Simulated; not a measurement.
Rows from a G0W0 calculation on PtSeS (1T monolayer) (G0W0 on LDA, plane waves, PAW; PAW set soft_1; 6×6×1 mesh, 375 empty bands, screening to 65 eV, PAW set soft_1 files), in eV. Spin-orbit coupling is left out.

| row | Σx | Σc | Vxc | Z |
| --- | --- | --- | --- | --- |
| A | -15.81 | -2.97 | -19.61 | 0.72 |
| B | -15.26 | -2.89 | -18.98 | 0.72 |
| C | -20.30 | 2.08 | -18.08 | 0.71 |
| D | -25.39 | 3.43 | -21.83 | 0.69 |
| E | -16.14 | -3.00 | -20.00 | 0.72 |
| F | -15.95 | -3.19 | -20.01 | 0.71 |

Question: Which rows are filled states and which are empty ones, and how can one tell?

Filled: C and D. Empty: A, B, E and F. The sign of Σc tells: for a filled state bare exchange, which holds its interaction with itself, lies below Vxc (Σx − Vxc is -2.2 eV or lower here) and screening gives part back as a positive Σc. For an empty state Σx lies above Vxc (+3.7 eV or more) and the Coulomb hole leaves Σc negative.

Cost of the run (G0W0, LDA, PtSeS, 3 atoms, k-mesh 6×6×1, cutoff 420 eV, 375 empty bands, screening cutoff 65 eV, contour deformation): 2.9 min of wall time on 4 threads of Arm Neoverse V2, shared host.

[Runs of the session that timed out or met a known fault of the program may be left out.]

[Cells called generated may have been cut or substituted from an entry of the Crystallography Open Database or the Materials Project.]

[Hosts, paths, dates, database ids (printed as entryN), source tags and the programs' standing remarks are cut or masked in the printed files.]
